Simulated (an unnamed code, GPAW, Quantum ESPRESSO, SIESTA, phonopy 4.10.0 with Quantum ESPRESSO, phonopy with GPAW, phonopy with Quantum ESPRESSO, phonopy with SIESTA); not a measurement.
## Te2Mo (P-3m1): frozen phonons in the unit cell

Aim: the zone-centre modes of Te2Mo (P-3m1) from the forces on displaced atoms, in more than one program.

Calculated with Quantum ESPRESSO 7.5; DFT LDA, scalar-relativistic, plane waves, JTH PAW pseudopotentials (first level).

## 1. Set-up

The cell holds 3 atoms: 1 Mo and 2 Te. Cell: a = 3.530 Å, b = 3.530 Å, c = 20.000 Å, α = 90.0°, β = 90.0°, γ = 120.0°. Vacuum lies along c.

## 2. A probe with smearing

A cheap run with smearing and empty bands tells whether the crystal has a gap, which sets the smearing width and the k meshes later on.

This step: DFT LDA, scalar-relativistic, plane waves, PAW (unnamed code).

The input, input.yaml:

```yaml
crystal:
  lattice:
    - [3.53, 0.0, 0.0]
    - [-1.765, 3.05707, 0.0]
    - [0.0, 0.0, 20.0]
  atoms:
    - { symbol: Mo, position: [0.0, 0.0, 0.5] }
    - { symbol: Te, position: [0.333333, 0.666667, 0.5828] }
    - { symbol: Te, position: [0.666667, 0.333333, 0.4172] }
kpoints:
  mp_grid: { grid: [6, 6, 1] }
hamiltonian:
  xc: lda
scf:
  occupations: { method: gaussian, width: 0.1 }
output:
  forces: true
  stress: true
  eigenvalues: true
```

Started as:

```sh
> dft run input.yaml --threads 2 --pin off --max-ram 5120MiB --backend cpu --events-out ev --progress --plain --runs-dir out
```

Numbers of over 12 decimals in the logs are rounded to 6 here.

What it wrote:

```text
Warning: the atoms were moved onto the symmetric positions of the space group found under crystal.symmetry.tolerance 1.0e-5 (fractional; no operation is sought that the atoms, as they stand in a round, miss by more than twice it, and no atom is moved by as much as it), and the run uses the moved positions. Before a round's move an operation carried an atom to 3.53e-6 Å from where it should land, the largest such dist [...]
Engine: dft, aarch64-unknown-linux-gnu
Pseudopotentials: kind: paw
Pseudopotential: Mo, paw, valence charge 14, recommended cutoff 420 eV (normal), Mo.paw
Pseudopotential: Te, paw, valence charge 16, recommended cutoff 420 eV (normal), Te.paw
Functional definition: SPW92
  exchange = slater_x
  correlation = pw_c
Crystal: 3 atoms, lattice volume = 215.829 Å³
Basis set: ecut = 420 eV, 4165 PW (Γ)
Bands: 28, of which v1, the nominal top of the filled ones, is band 23 counted from 1 (22 counted from 0)
[...]
E_smearing   = -0.003832  (= −TS)
  E_closure    = 0.000000  (closes the sum)
  Σ components = -18497.137386   (vs F -18497.137386, Δ=0.00e0)
--- Forces (eV/Å), atoms counted from 1 ---
  atom   1  Mo     0.00000000     0.00000000     0.00000000
  atom   2  Te     0.00000000     0.00000000     1.85580696
  atom   3  Te     0.00000000    -0.00000000    -1.85580696
  max |Σ_I F_I| component: 3.29e-31 eV/Å
--- Stress (GPa, compression-positive) ---
        1.335004       0.000000      -0.000000
        0.000000       1.335004       0.000000
        0.000000       0.000000       4.563744
  P = ⅓ Tr σ = 2.4113 GPa (24.113 kbar)
--- Band table (eV; the first three rows and the last of 7) ---
  k-point 0: bands = [... 19 lower, -0.8628, 0.3014, 0.3014, 0.5822, 2.4934, 2.4934, 5.2683, 5.4899, ... 1 higher]
  k-point 1: bands = [... 19 lower, -1.0478, -0.1501, -0.1150, 0.4325, 2.0437, 2.6816, 3.7946, 4.9782, ... 1 higher]
  k-point 2: bands = [... 19 lower, -1.8875, -0.7194, -0.1232, -0.0817, 2.1432, 2.1638, 4.1636, 4.9160, ... 1 higher]
  k-point 6: bands = [... 19 lower, -2.1331, -1.7629, -1.7629, 1.5026, 1.7963, 1.7963, 3.9866, 3.9866, ... 1 higher]
[key lines of the parts left out:]
SCF converged after 7 iterations
Free energy (F): -18497.137386 eV
Fermi energy:    1.579975 eV
```

Elapsed: 1.7 s, on 2 threads of Arm Neoverse V1, shared host; peak memory 0.43 GiB; 3.2 s of CPU time.

Numbers from this step:

| Property | Result |
| --- | --- |
| gap on the k-mesh | 0.1751 eV |
| area per atom | 3.597 Å² |

A gap of 0.18 eV on this mesh is too small to trust, so smearing is kept.

## 3. Relaxing the cell, Quantum ESPRESSO LDA

A level has its own equilibrium cell, which is sought here; levels that aren't relaxed below take the first one's cell. Plane waves with JTH PAW potentials: the basis doesn't move with the atoms and converges with the cutoff.

This step: DFT LDA, scalar-relativistic, plane waves, JTH PAW pseudopotentials (Quantum ESPRESSO 7.5).

The input, relax.py:

```python
import os
import numpy as np
from ase.io import read, write
from ase.calculators.espresso import Espresso, EspressoProfile
from ase.constraints import FixSymmetry
from ase.optimize import BFGS
from ase.filters import FrechetCellFilter

def calculator(label):
    return Espresso(profile=EspressoProfile(command='mpirun -n 2 pw.x -nk 2', pseudo_dir=os.path.abspath('pseudo')), directory=label,
                    pseudopotentials={'Mo': 'Mo.upf', 'Te': 'Te.upf'}, kpts=(12, 12, 1),
                    input_data=dict(ecutwfc=40.0, ecutrho=200.0, occupations='smearing', smearing='fd', degauss=0.00735, conv_thr=1e-10,
                                    mixing_beta=0.7, electron_maxstep=200, tprnfor=True, tstress=True))

atoms = read('POSCAR')
atoms.set_constraint(FixSymmetry(atoms, symprec=1e-3))
atoms.calc = calculator('relax')
opt = BFGS(FrechetCellFilter(atoms, mask=[1, 1, 0, 0, 0, 1]), trajectory='relax.traj')
if not opt.run(fmax=0.002, steps=80):
    raise RuntimeError('relaxation not converged')
print('cell', atoms.cell.cellpar().round(4), 'volume per atom', round(atoms.get_volume() / len(atoms), 4))
```

The input, POSCAR:

```
Mo Te
 1.0000000000000000
     3.5299999999999998    0.0000000000000000    0.0000000000000000
    -1.7649999999999999    3.0570700000000000    0.0000000000000000
     0.0000000000000000    0.0000000000000000   20.0000000000000000
 Mo  Te 
   1   2
Direct
  0.0000000000000000  0.0000000000000000  0.5000000000000000
  0.3333330000000000  0.6666670000000000  0.5828000000000000
  0.6666670000000000  0.3333330000000000  0.4172000000000001
```

Started as:

```sh
> python relax.py
```

What it wrote:

```text
[banners, grids, parts of the stress and lines that vanish by symmetry left out]
[clock times left out]
Step          Energy          fmax
BFGS:    0   -14394.793763        2.030448
BFGS:    1   -14394.908805        1.486494
BFGS:    2   -14395.038447        0.473256
BFGS:    3   -14395.053304        0.581312
[...]
BFGS:    8   -14395.138300        0.002178
BFGS:    9   -14395.138301        0.000187
cell [  3.4262   3.4262  20.      90.      90.     120.    ] volume per atom 67.7758
```

The steps of the relaxation:

```csv
step,energy less that of the first step (eV),largest force (eV/Å),volume (Å³)
1,0.0000,2.0304,215.83
2,-0.1150,1.4865,217.48
3,-0.2447,0.3674,220.12
4,-0.2595,0.1649,219.48
5,-0.2896,0.1523,216.00
6,-0.3186,0.3308,210.23
7,-0.3382,0.2623,204.76
8,-0.3442,0.0628,203.05
9,-0.3445,0.0003,203.28
10,-0.3445,0.0000,203.33
```

```csv
cell as run,before,after,change
a (Å),3.530,3.426,-2.9 %
b (Å),3.530,3.426,-2.9 %
```

The atoms that moved most (Å, along periodic axes as changes of fractional coordinates times the final cell, across vacuum about the mean position):

```csv
atom,dx,dy,dz,length
Te2,0.000,0.000,0.200,0.200
Te3,0.000,0.000,-0.200,0.200
```

Final coordinates:

```cif
data_structure
_symmetry_space_group_name_H-M 'P 1'
_symmetry_Int_Tables_number 1
_cell_length_a 3.4262
_cell_length_b 3.4262
_cell_length_c 20.0000
_cell_angle_alpha 90.000
_cell_angle_beta 90.000
_cell_angle_gamma 120.000
_cell_volume 203.33
loop_
_atom_site_label
_atom_site_type_symbol
_atom_site_fract_x
_atom_site_fract_y
_atom_site_fract_z
_atom_site_occupancy
Mo1 Mo 0.00000 0.00000 0.50000 1
Te2 Te 0.33333 0.66667 0.59280 1
Te3 Te 0.66667 0.33333 0.40720 1
```

Worked out from the results:

| Item | Value |
| --- | --- |
| area per atom | 3.389 Å² |

The free energy falls by 114.8 meV an atom, and the optimiser's largest gradient, the cell's included, ends at 1.9e-4 eV/Å.

## 4. Displaced cells, Quantum ESPRESSO LDA (own cell)

At the zone centre all cells move alike, so single atoms of the unit cell are moved, by 0.02 Å along the few directions that symmetry leaves unlike. In this tall cell the chosen directions point almost along c, so the in-plane shifts are only some thousandths of an Å and the in-plane and shear modes carry more noise.

The input, forces.py:

```python
import os
import numpy as np
from ase.io import read, write
from ase.calculators.espresso import Espresso, EspressoProfile
from glob import glob

def calculator(label):
    return Espresso(profile=EspressoProfile(command='mpirun -n 2 pw.x -nk 2', pseudo_dir=os.path.abspath('pseudo')), directory=label,
                    pseudopotentials={'Mo': 'Mo.upf', 'Te': 'Te.upf'}, kpts=(12, 12, 1),
                    input_data=dict(ecutwfc=40.0, ecutrho=200.0, occupations='smearing', smearing='fd', degauss=0.00735, conv_thr=1e-10,
                                    mixing_beta=0.7, electron_maxstep=200, tprnfor=True, tstress=False))

forces = []
for name in sorted(glob('POSCAR-*')):
    atoms = read(name, format='vasp')
    atoms.calc = calculator(name.replace('POSCAR', 'disp'))
    forces.append(atoms.get_forces())
    print(name, 'energy', round(atoms.get_potential_energy(), 6), 'eV  largest force', round(float(abs(forces[-1]).max()), 5), 'eV/A', flush=True)
np.save('forces.npy', np.array(forces))
```

The input, POSCAR:

```
Mo Te
 1.0000000000000000
     3.4262399041223652    0.0000000000000000    0.0000000000000000
    -1.7131199770611829    2.9672107819961711    0.0000000000000000
     0.0000000000000000    0.0000000000000000   20.0000000000000000
 Mo  Te 
   1   2
Direct
  0.0000000000000000  0.0000000000000000  0.5000000000000000
  0.3333333333333333  0.6666666666666666  0.5928002000000000
  0.6666666666666665  0.3333333333333333  0.4071998000000000
```

The input, displace.py:

```python
import phonopy
from phonopy.interface.calculator import read_crystal_structure, write_supercells_with_displacements

cell, info = read_crystal_structure('POSCAR', interface_mode='vasp')
ph = phonopy.Phonopy(cell, supercell_matrix=[1, 1, 1], primitive_matrix='P')
ph.generate_displacements(distance=0.02)
write_supercells_with_displacements('vasp', ph.supercell, ph.supercells_with_displacements)
ph.save('phonopy_disp.yaml')
print(len(ph.supercells_with_displacements), 'displaced supercells of', len(ph.supercell), 'atoms')
```

Started as:

```sh
> python displace.py
> python forces.py
```

What it wrote:

```text
POSCAR-001 energy -14395.134991 eV  largest force 0.33071 eV/A
POSCAR-002 energy -14395.136264 eV  largest force 0.20174 eV/A
POSCAR-003 energy -14395.136183 eV  largest force 0.21377 eV/A
```

The largest force components lie between 0.20 and 0.33 eV/Å.

## 5. Force constants by phonopy, Quantum ESPRESSO LDA (own cell)

Forces over shifts give the constants, symmetry fills in the rest, and the drift of the forces is removed so that the acoustic modes vanish at Γ.

The input, phonons.py:

```python
import numpy as np
import phonopy

ph = phonopy.load('phonopy_disp.yaml', produce_fc=False, is_nac=False)
f = np.load('forces.npy')
ph.forces = f - f.mean(axis=1, keepdims=True)
ph.produce_force_constants()
ph.symmetrize_force_constants()
ph.run_qpoints([[0, 0, 0]])
print('THz', np.round(ph.qpoints.frequencies[0], 3))
ph.set_irreps([0, 0, 0], degeneracy_tolerance=0.05)
ph.show_irreps()
```

Started as:

```sh
> python phonons.py
```

What it wrote:

```text
THz [-0.     0.     0.     3.423  3.423  4.93   5.502  5.502  7.668]

-------------------------------
  Irreducible representations
-------------------------------
q-point: [0. 0. 0.]
Point group: -3m
Point group at q-point: -3m

Original rotation matrices:

     1         2         3         4         5         6
 --------  --------  --------  --------  --------  --------
  1  0  0  -1  0  0   0 -1  0   0  1  0  -1  1  0   1 -1  0
  0  1  0   0 -1  0   1 -1  0  -1  1  0  -1  0  0   1  0  0
  0  0  1   0  0 -1   0  0  1   0  0 -1   0  0  1   0  0 -1

     7         8         9        10        11        12
 --------  --------  --------  --------  --------  --------
  0  1  0   0 -1  0   1 -1  0  -1  1  0  -1  0  0   1  0  0
  1  0  0  -1  0  0   0 -1  0   0  1  0  -1  1  0   1 -1  0
  0  0 -1   0  0  1   0  0 -1   0  0  1   0  0 -1   0  0  1

Transformation matrix:

 1.000  0.000  0.000
 0.000  1.000  0.000
 0.000  0.000  1.000

Rotation matrices after transformation matrix:

     E         i        C3        S6        C3        S6
 --------  --------  --------  --------  --------  --------
  1  0  0  -1  0  0   0 -1  0   0  1  0  -1  1  0   1 -1  0
  0  1  0   0 -1  0   1 -1  0  -1  1  0  -1  0  0   1  0  0
  0  0  1   0  0 -1   0  0  1   0  0 -1   0  0  1   0  0 -1

    C2'       sgd       C2'       sgd       C2'       sgd
 --------  --------  --------  --------  --------  --------
  0  1  0   0 -1  0   1 -1  0  -1  1  0  -1  0  0   1  0  0
  1  0  0  -1  0  0   0 -1  0   0  1  0  -1  1  0   1 -1  0
  0  0 -1   0  0  1   0  0 -1   0  0  1   0  0 -1   0  0  1

Character table:

  1 (  -0.000): Not found. Try adjusting tolerance value in IRREPS.
    ( 3,   0.0) ( 3, 180.0) ( 0,   0.0) ( 0,   0.0) ( 0,   0.0) ( 0,   0.0)
    ( 1, 180.0) ( 1,   0.0) ( 1, 180.0) ( 1,   0.0) ( 1, 180.0) ( 1,   0.0)

  4 (   3.423): Eg
    ( 2,   0.0) ( 2,   0.0) ( 1, 180.0) ( 1, 180.0) ( 1, 180.0) ( 1, 180.0)
    ( 0,   0.0) ( 0,   0.0) ( 0,   0.0) ( 0,   0.0) ( 0,   0.0) ( 0,   0.0)

  6 (   4.930): A1g
    ( 1,   0.0) ( 1,   0.0) ( 1,   0.0) ( 1,   0.0) ( 1,   0.0) ( 1,   0.0)
    ( 1,   0.0) ( 1,   0.0) ( 1,   0.0) ( 1,   0.0) ( 1,   0.0) ( 1,   0.0)

  7 (   5.502): Eu
    ( 2,   0.0) ( 2, 180.0) ( 1, 180.0) ( 1,   0.0) ( 1, 180.0) ( 1,   0.0)
    ( 0,   0.0) ( 0,   0.0) ( 0,   0.0) ( 0,   0.0) ( 0,   0.0) ( 0,   0.0)

  9 (   7.668): A2u
    ( 1,   0.0) ( 1, 180.0) ( 1,   0.0) ( 1, 180.0) ( 1,   0.0) ( 1, 180.0)
    ( 1, 180.0) ( 1,   0.0) ( 1, 180.0) ( 1,   0.0) ( 1, 180.0) ( 1,   0.0)
```

Worked out from the results:

- highest optical zone-centre mode (no LO-TO term): 255.8 cm⁻¹
- lowest optical zone-centre mode: 114.2 cm⁻¹

No LO-TO term; unit eigenvectors of the mass-weighted matrix. Modes at Γ, with each element's share of the kinetic energy:

```csv
mode,frequency (cm⁻¹),Mo %,Te %
1,0.0,27,73
2,0.0,27,73
3,0.0,27,73
4,114.2,0,100
5,114.2,0,100
6,164.4,0,100
7,183.5,73,27
8,183.5,73,27
9,255.8,73,27
```

Displacements in mode 4 (114.2 cm⁻¹), the largest set to 1:
```
Mo1  0.00  0.00  0.00
Te2  1.00 -0.07  0.00
Te3 -1.00  0.07  0.00
```

Displacements in mode 9 (255.8 cm⁻¹), the largest set to 1:
```
Mo1  0.00  0.00  1.00
Te2  0.00  0.00 -0.38
Te3  0.00  0.00 -0.38
```

The lowest optical mode at Γ lies at 114 cm⁻¹.

## 6. The level's own cell, GPAW LDA

A level has its own equilibrium cell, which is sought here; levels that aren't relaxed below take the first one's cell. Plane waves don't move with the atoms and converge with the cutoff; the PAW setups add fixed atomic parts.

This step: DFT LDA, scalar-relativistic, plane waves, GPAW PAW setups (GPAW 26.7.0).

The input, relax.py:

```python
import os
import numpy as np
from ase.io import read, write
from gpaw import GPAW, PW, FermiDirac
from ase.constraints import FixSymmetry
from ase.optimize import BFGS
from ase.filters import FrechetCellFilter

def calculator(label):
    return GPAW(mode=PW(500), xc='LDA', kpts={'size': (12, 12, 1), 'gamma': True}, occupations=FermiDirac(0.1),
                convergence={'forces': 1e-4, 'density': 1e-7}, maxiter=200, txt=label + '.txt')

atoms = read('POSCAR')
atoms.set_constraint(FixSymmetry(atoms, symprec=1e-3))
atoms.calc = calculator('relax')
opt = BFGS(FrechetCellFilter(atoms, mask=[1, 1, 0, 0, 0, 1]), trajectory='relax.traj')
if not opt.run(fmax=0.002, steps=80):
    raise RuntimeError('relaxation not converged')
print('cell', atoms.cell.cellpar().round(4), 'volume per atom', round(atoms.get_volume() / len(atoms), 4))
```

POSCAR is that of step 4.

Started as:

```sh
> mpirun -n 2 gpaw python relax.py
```

What it wrote:

```text
[clock times left out]
Step          Energy          fmax
BFGS:    0      -20.570275        0.306191
BFGS:    1      -20.573755        0.241563
BFGS:    2      -20.578152        0.055382
BFGS:    3      -20.578236        0.047729
BFGS:    4      -20.578589        0.008945
BFGS:    5      -20.578564        0.001507
cell [  3.3958   3.3958  20.      90.      90.     120.    ] volume per atom 66.5767
cell [  3.3958   3.3958  20.      90.      90.     120.    ] volume per atom 66.5767
```

Relaxation path:

```csv
step,energy less that of the first step (eV),largest force (eV/Å),volume (Å³)
1,0.0000,0.2259,203.33
2,-0.0035,0.1587,202.74
3,-0.0079,0.0554,200.80
4,-0.0080,0.0477,200.74
5,-0.0083,0.0049,199.83
6,-0.0083,0.0014,199.73
```

```csv
cell as run,before,after,change
a (Å),3.426,3.396,-0.9 %
b (Å),3.426,3.396,-0.9 %
```

Final coordinates:

```cif
data_structure
_symmetry_space_group_name_H-M 'P 1'
_symmetry_Int_Tables_number 1
_cell_length_a 3.3958
_cell_length_b 3.3958
_cell_length_c 20.0000
_cell_angle_alpha 90.000
_cell_angle_beta 90.000
_cell_angle_gamma 120.000
_cell_volume 199.73
loop_
_atom_site_label
_atom_site_type_symbol
_atom_site_fract_x
_atom_site_fract_y
_atom_site_fract_z
_atom_site_occupancy
Mo1 Mo 0.00000 0.00000 0.50000 1
Te2 Te 0.33333 0.66667 0.59259 1
Te3 Te 0.66667 0.33333 0.40741 1
```

Numbers from this step:

* area per atom: 3.329 Å²

The free energy falls by 2.8 meV an atom, and the optimiser's largest gradient, the cell's included, ends at 0.002 eV/Å.

## 7. Forces on displaced atoms, GPAW LDA (own cell)

In this tall cell the chosen directions point almost along c, so the in-plane shifts are only some thousandths of an Å and the in-plane and shear modes carry more noise.

The input, forces.py:

```python
import os
import numpy as np
from ase.io import read, write
from gpaw import GPAW, PW, FermiDirac
from glob import glob
from ase.parallel import parprint, world

def calculator(label):
    return GPAW(mode=PW(500), xc='LDA', kpts={'size': (12, 12, 1), 'gamma': True}, occupations=FermiDirac(0.1),
                convergence={'forces': 1e-4, 'density': 1e-7}, maxiter=200, txt=label + '.txt')

forces = []
for name in sorted(glob('POSCAR-*')):
    atoms = read(name, format='vasp')
    atoms.calc = calculator(name.replace('POSCAR', 'disp'))
    forces.append(atoms.get_forces())
    parprint(name, 'energy', round(atoms.get_potential_energy(), 6), 'eV  largest force', round(float(abs(forces[-1]).max()), 5), 'eV/A', flush=True)
if world.rank == 0:
    np.save('forces.npy', np.array(forces))
```

The input, POSCAR:

```
Mo Te
 1.0000000000000000
     3.3957956756000458    0.0000000000000000    0.0000000000000000
    -1.6978978128000231    2.9408453355647377    0.0000000000000000
     0.0000000000000000    0.0000000000000000   20.0000000000000000
 Mo  Te 
   1   2
Direct
  0.0000000000000000  0.0000000000000000  0.5000000000000000
  0.3333333333333333  0.6666666666666665  0.5925883000000000
  0.6666666666666666  0.3333333333333333  0.4074117000000000
```

displace.py is that of step 4.

Started as:

```sh
> python displace.py
> mpirun -n 2 gpaw python forces.py
```

What it wrote:

```text
POSCAR-001 energy -20.555776 eV  largest force 0.32943 eV/A
POSCAR-002 energy -20.556781 eV  largest force 0.20491 eV/A
POSCAR-003 energy -20.557124 eV  largest force 0.21426 eV/A
```

Hardware: 2 MPI ranks.

The largest force components lie between 0.20 and 0.33 eV/Å.

(Part 1 of 2 ends here.)

[Host names and launcher messages were left out of these logs when they were recorded.]

[Logs are printed without paths, hosts, clocks, repeated set-up lines and the standing remarks that a program may print on its own settings, such as how far it seeks lower states.]

[Hosts, paths, dates, database ids (printed as entryN), source tags and the programs' standing remarks are cut or masked in the printed files.]
